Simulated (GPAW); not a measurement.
## N K ELNES/XANES of rock-salt (TiN)₁₋ₓ(TaN)ₓ at x = 1 from DFT

Aim: the N K edge in rock-salt (TiN)₁₋ₓ(TaN)ₓ at x = 1, one member of a composition series.

Calculated with GPAW 26.7.0; X-ray absorption from dipole matrix elements to empty bands, plane-wave PAW PBE, without spin-orbit coupling.

## Step 1: Set-up

Symmetry: Fm-3m, No. 225, cubic system. The conventional cell has a = 4.340 Å, b = 4.340 Å, c = 4.340 Å, α = 90.00°, β = 90.00°, γ = 90.00°. Nearest to Ta lie 6 N at 2.17 Å. Nearest to N lie 6 Ta at 2.17 Å. 16-atom rock-salt cell, 8 of 8 Ti sites taken by Ta at random, lattice constants typed for the ends and interpolated (Vegard). Farther neighbours and most contacts between anions are not listed.

As a file:

```cif
data_structure
_symmetry_space_group_name_H-M 'Fm-3m'
_symmetry_Int_Tables_number 225
_cell_length_a 4.3400
_cell_length_b 4.3400
_cell_length_c 4.3400
_cell_angle_alpha 90.000
_cell_angle_beta 90.000
_cell_angle_gamma 90.000
_cell_volume 81.75
loop_
_atom_site_label
_atom_site_type_symbol
_atom_site_symmetry_multiplicity
_atom_site_Wyckoff_symbol
_atom_site_fract_x
_atom_site_fract_y
_atom_site_fract_z
_atom_site_occupancy
Ta1 Ta 4 a 0.00000 0.00000 0.00000 1
N1 N 4 b 0.00000 0.00000 0.50000 1
```

## Step 2: Ground state of the crystal

The ground state comes first: it tells whether the system has a gap, which decides how the excited electron is treated.

Contents of scf.py:

```python
import numpy as np
from ase import Atoms
from ase.parallel import parprint, paropen
from gpaw import GPAW, PW, FermiDirac, Mixer, MixerDif, setup_paths
from gpaw.test import gen
setup_paths.insert(0, '.')
gen('N', name='nch1s', xcname='PBE', corehole=(1, 0, 0), write_xml=True)
from gpaw.mpi import world
world.barrier()

atoms = Atoms('TaNTaNTaNTaNTaNTaNTaNTaN',
    cell=[[0, 4.34, 4.34],
     [4.34, 0, 4.34],
     [4.34, 4.34, 0]],
    scaled_positions=[[0, 0, 0],
     [0.75, 0.25, 0.25],
     [0, 0, 0.5],
     [0.75, 0.25, 0.75],
     [0, 0.5, 0],
     [0.75, 0.75, 0.25],
     [0, 0.5, 0.5],
     [0.75, 0.75, 0.75],
     [0.5, 0, 0],
     [0.25, 0.25, 0.25],
     [0.5, 0, 0.5],
     [0.25, 0.25, 0.75],
     [0.5, 0.5, 0],
     [0.25, 0.75, 0.25],
     [0.5, 0.5, 0.5],
     [0.25, 0.75, 0.75]],
    pbc=True)
atoms.calc = calc = GPAW(legacy_gpaw=True, mode=PW(500, force_complex_dtype=True), xc='PBE', setups={1: 'nch1s'},
    kpts={'size': (5, 5, 5), 'gamma': True}, occupations=FermiDirac(0.05),
    charge=0, mixer=Mixer(0.1, 5, 50), maxiter=150,
    convergence={'density': 0.0001, 'eigenstates': 1e-6}, txt='scf.txt')
energy = atoms.get_potential_energy() + calc.get_reference_energy()
ef = calc.get_fermi_level()
out = dict(energy=energy, fermi=ef, forces=atoms.get_forces().tolist())
parprint(f'all-electron energy {energy:.4f} eV, Fermi level {ef:.4f} eV')
ev = np.array([[calc.get_eigenvalues(k, s) for k in range(len(calc.get_ibz_k_points()))] for s in range(calc.get_number_of_spins())])
out['homo'], out['lumo'], out['counts'] = ev[ev < ef].max(), ev[ev > ef].min(), sorted(set((ev < ef).sum((0, 2)).tolist()))
out['filled'] = (ev[:, 0] < ef).sum(1).tolist()
import json
with paropen('out.json', 'w') as f:
    json.dump(out, f)
```

Command:

```bash
$ OMP_NUM_THREADS=1 mpirun -n 4 gpaw python scf.py
```

Numbers of over 12 decimals in the logs are rounded to 6 here.

Output:

```text
Input parameters:
  convergence: {density: 0.0001,
                eigenstates: 1e-06}
  kpts: {gamma: True,
         size: (5, 5, 5)}
  maxiter: 150
  mixer: {backend: pulay,
          beta: 0.1,
          method: separate,
          nmaxold: 5,
          weight: 50}
  mode: {ecut: 500.0,
         force_complex_dtype: True,
         name: pw}
  occupations: {fixmagmom: False,
                name: fermi-dirac,
                width: 0.05}
  setups: {1: nch1s}
  xc: PBE

Initialize ...

[... PAW data sets ...]

Reference energy: -3405233.303334  # eV

Spin-paired calculation

[... convergence settings ...]
Symmetries present (total): 8
  [... symmetry matrices ...]

125 k-points: 5 x 5 x 5 Monkhorst-Pack grid
18 k-points in the irreducible part of the Brillouin zone
       k-points in crystal coordinates                weights
   0:     0.00000000    0.00000000    0.00000000          1/125
   1:     0.00000000    0.20000000    0.20000000          2/125
   2:     0.00000000    0.40000000    0.40000000          2/125
   3:     0.20000000   -0.40000000   -0.40000000          4/125
   4:     0.20000000    0.20000000    0.00000000          4/125
   5:     0.20000000    0.20000000    0.20000000          8/125
   6:     0.20000000    0.40000000   -0.40000000          8/125
   7:     0.20000000    0.40000000    0.20000000          8/125
   8:     0.20000000    0.40000000    0.40000000          8/125
   9:     0.40000000   -0.20000000   -0.40000000          8/125
          ...
  17:     0.40000000    0.40000000    0.40000000          8/125

Wave functions: Plane wave expansion
  Cutoff energy: 500.000 eV
  Number of coefficients (min, max): 4111, 4161
  Pulay-stress correction: 0.000000 eV/Ang^3 (de/decut=0.000000)
  Using FFTW library
  Wavefunction extrapolation:
    Improved wavefunction reuse through dual PAW basis

Occupation numbers: Fermi-Dirac:
  width: 0.0500  # eV

Eigensolver
   Davidson(niter=2)

Densities:
  Coarse grid: 32*32*32 grid
  Fine grid: 64*64*64 grid
  Total Charge: 0.000000

Density mixing:
  Method: separate
  Backend: pulay
  Linear mixing parameter: 0.1
  old densities: 5
  Width of damping distribution: 1.1
  Damping of long wavelength oscillations: 50

[... Hamiltonian set-up ...]
Number of atoms: 16
Number of atomic orbitals: 136
Number of bands in calculation: 91
Number of valence electrons: 144
Bands to converge: occupied

... initialized

Initializing position-dependent things.

Density initialized from atomic densities
Creating initial wave functions:
  91 bands from LCAO basis set

                           N
                    N
                      N

               N    Ta    N
              Ta   N
               Ta   N
        Ta    N    Ta

            Ta
              Ta
       Ta

Atomic positions and initial magnetic moments

Positions:
   0 Ta     0.000000    0.000000    0.000000    ( 0.0000,  0.0000,  0.0000)
   1 N      2.170000    4.340000    4.340000    ( 0.0000,  0.0000,  0.0000)
   2 Ta     2.170000    2.170000    0.000000    ( 0.0000,  0.0000,  0.0000)
   3 N      4.340000    6.510000    4.340000    ( 0.0000,  0.0000,  0.0000)
   4 Ta     2.170000    0.000000    2.170000    ( 0.0000,  0.0000,  0.0000)
   5 N      4.340000    4.340000    6.510000    ( 0.0000,  0.0000,  0.0000)
   6 Ta     4.340000    2.170000    2.170000    ( 0.0000,  0.0000,  0.0000)
[...]
13 N      4.340000    2.170000    4.340000    ( 0.0000,  0.0000,  0.0000)
  14 Ta     4.340000    4.340000    4.340000    ( 0.0000,  0.0000,  0.0000)
  15 N      6.510000    4.340000    4.340000    ( 0.0000,  0.0000,  0.0000)

Unit cell:
           periodic     x           y           z      points  spacing
  1. axis:    yes    0.000000    4.340000    4.340000    32     0.1566
  2. axis:    yes    4.340000    0.000000    4.340000    32     0.1566
  3. axis:    yes    4.340000    4.340000    0.000000    32     0.1566

  Lengths:   6.137687   6.137687   6.137687
  Angles:   60.000000  60.000000  60.000000

Effective grid spacing dv^(1/3) = 0.1709

iter:   1  -166.617179
iter:   2  -160.247466   -0.54  -1.01
iter:   3  -154.142308   -0.01  -1.13
iter:   4  -154.500544   -0.80  -1.56
iter:   5  -162.575672   -0.07  -1.62
iter:   6  -154.484868   -0.37  -1.22
iter:   7  -154.713965   -1.44  -2.18
iter:   8  -154.727902   -1.11  -2.09
iter:   9  -154.716366c  -2.20  -2.35
iter:  10  -154.697214c  -3.25  -2.35
iter:  11  -154.692756c  -3.92  -2.43
iter:  12  -154.679487c  -1.98  -2.45
iter:  13  -154.667876c  -3.39  -2.70
iter:  14  -154.664642c  -3.71  -3.02
iter:  15  -154.664709c  -4.89  -3.89
iter:  16  -154.664866c  -5.32  -3.95
iter:  17  -154.664859c  -6.26c -3.95
iter:  18  -154.664755c  -5.49  -3.96
iter:  19  -154.664795c  -6.81c -4.64c

Converged after 19 iterations.

Dipole moment: (-0.000000, 0.000000, 0.000000) |e|*Ang

Energy contributions relative to reference atoms: (reference = -3405233.303334)

Kinetic:       +185.682180
Potential:     -172.856195
External:        +0.000000
XC:            -165.874593
Entropy (-ST):   -0.045175
Local:           -1.593598
SIC:             +0.000000
--------------------------
Free energy:   -154.687382
Extrapolated:  -154.664795

Showing only first 2 kpts
 Kpt  Band  Eigenvalues  Occupancy
  0    70     16.34415    0.60433
  0    71     16.34415    0.60432
  0    72     18.09180    0.00000
  0    73     18.29439    0.00000

  1    70     16.51710    0.02688
  1    71     17.24276    0.00000
  1    72     17.24278    0.00000
  1    73     17.24278    0.00000

Fermi level: 16.30230

No gap
No difference between direct/indirect transitions

Forces in eV/Ang:
  0 Ta   -0.00000   -0.00000   -0.00000
  1 N     0.00000   -0.00000   -0.00000
  2 Ta    0.00000    0.00000    0.00000
  3 N     0.00000    0.00000   -0.00000
  4 Ta    0.00000   -0.00000    0.00000
  5 N     0.00000    0.00000    0.00000
  6 Ta    0.00000    0.00000    0.00000
[...]
13 N     0.00000   -0.00000    0.00000
 14 Ta    0.00000    0.00000    0.00000
 15 N     0.00000   -0.00000   -0.00000
Scalar-relativistic atomic PBE calculation for N (Nitrogen, Z=7)
Core hole in 1s state (1s occupation: 2.0)
300 radial gridpoints.
|------------------------------------------------|
|------------------------------------------------|
[... the atom generator's iteration count ...]

Energy contributions:
-------------------------
Kinetic:      +54.339986
XC:            -6.566540
Potential:   -102.225710
-------------------------
Total:        -54.452265

state      eigenvalue         ekin         rmax
-----------------------------------------------
1s^2.0 :   -14.137683    22.057244        0.148
2s^2.0 :    -0.682897     2.376541        1.013
2p^3.0 :    -0.260504     1.824138        0.974
-----------------------------------------------
(units: Bohr and Hartree)

Generating PAW setup
Kinetic energy of the core from tauc = 44.141722
Cutoffs:
rc(s)=1.140
rc(p)=1.000
rc(d)=1.090
rc(vbar)=1.120
rc(comp)=1.090
rc(nct)=1.140

Kinetic energy of the core states: 44.114489
Charge: 0.0
Core electrons: 2.0
Valence electrons: 5.0
Pseudo-core charge: 0.012446
Shape function alpha=8.417
Pseudo-electron charge 5.019651
state    eigenvalue         norm
--------------------------------
2s(2) :    -0.682897     1.073459
*s    :     0.317103
2p(3) :    -0.260504     0.953429
*p    :     0.739496
*d    :     0.000000
--------------------------------

Diagonalizing with gridspacing h=0.050

state   all-electron     PAW
-------------------------------
2s:      -0.682897    -0.683965
2p:      -0.260504    -0.262602
*d:                    0.047814
*f:                    0.075943
-------------------------------
all-electron energy -3405387.9681 eV, Fermi level 16.3023 eV
```

Elapsed: 44 s, on 4 MPI ranks of AMD EPYC 9R14 (Zen 4), shared host; peak memory 0.35 GiB.

The mesh shows no gap, so the system is treated as a metal and the core electron is put at the Fermi level (neutral cell).

## Step 3: Reference energy of the cell

The photon energy needs a difference of total energies, so the cell and mesh of the coming hole run are first run without a hole.

Changes to scf.py since step 2:

```diff
@@ -32,3 +32,3 @@
 atoms.calc = calc = GPAW(legacy_gpaw=True, mode=PW(500, force_complex_dtype=True), xc='PBE', setups={1: 'nch1s'},
-    kpts={'size': (5, 5, 5), 'gamma': True}, occupations=FermiDirac(0.05),
+    kpts={'size': (5, 5, 5), 'gamma': True}, occupations=FermiDirac(0.1),
     charge=0, mixer=Mixer(0.1, 5, 50), maxiter=150,
```

Output:

```text
Input parameters:
  convergence: {density: 0.0001,
                eigenstates: 1e-06}
  kpts: {gamma: True,
         size: (5, 5, 5)}
  maxiter: 150
  mixer: {backend: pulay,
          beta: 0.1,
          method: separate,
          nmaxold: 5,
          weight: 50}
  mode: {ecut: 500.0,
         force_complex_dtype: True,
         name: pw}
  occupations: {fixmagmom: False,
                name: fermi-dirac,
[...]
2s(2) :    -0.682897     1.073459
*s    :     0.317103
2p(3) :    -0.260504     0.953429
*p    :     0.739496
*d    :     0.000000
--------------------------------

Diagonalizing with gridspacing h=0.050

state   all-electron     PAW
-------------------------------
2s:      -0.682897    -0.683965
2p:      -0.260504    -0.262602
*d:                    0.047814
*f:                    0.075943
-------------------------------
all-electron energy -3405387.9686 eV, Fermi level 16.3007 eV
[key lines of the parts left out:]
Converged after 24 iterations.
Dipole moment: (-0.000000, 0.000000, 0.000000) |e|*Ang
Free energy:   -154.754639
Fermi level: 16.30072
```

Run time: 51 s. Hardware: 4 MPI ranks; peak memory 0.35 GiB.

Reference energy: -3405387.969 eV with the cores included.

(Part 1 of 2 ends here.)

[Banner, clock and machine lines of the logs are left out without a mark of their own.]

[Logs are printed without paths, hosts, clocks, repeated set-up lines and the standing remarks that a program may print on its own settings, such as how far it seeks lower states.]

[Hosts, paths, dates, database ids (printed as entryN), source tags and the programs' standing remarks are cut or masked in the printed files.]

[Lists of maxima count a maximum above −3 eV only where it reaches 4 % of the highest in the window and stands out from its surroundings by 2 % of it (1.5 % where it reaches 55 %); shoulders and weaker maxima are passed over, and of the rest the first, up to two pre-edge ones and the few strongest are named.]
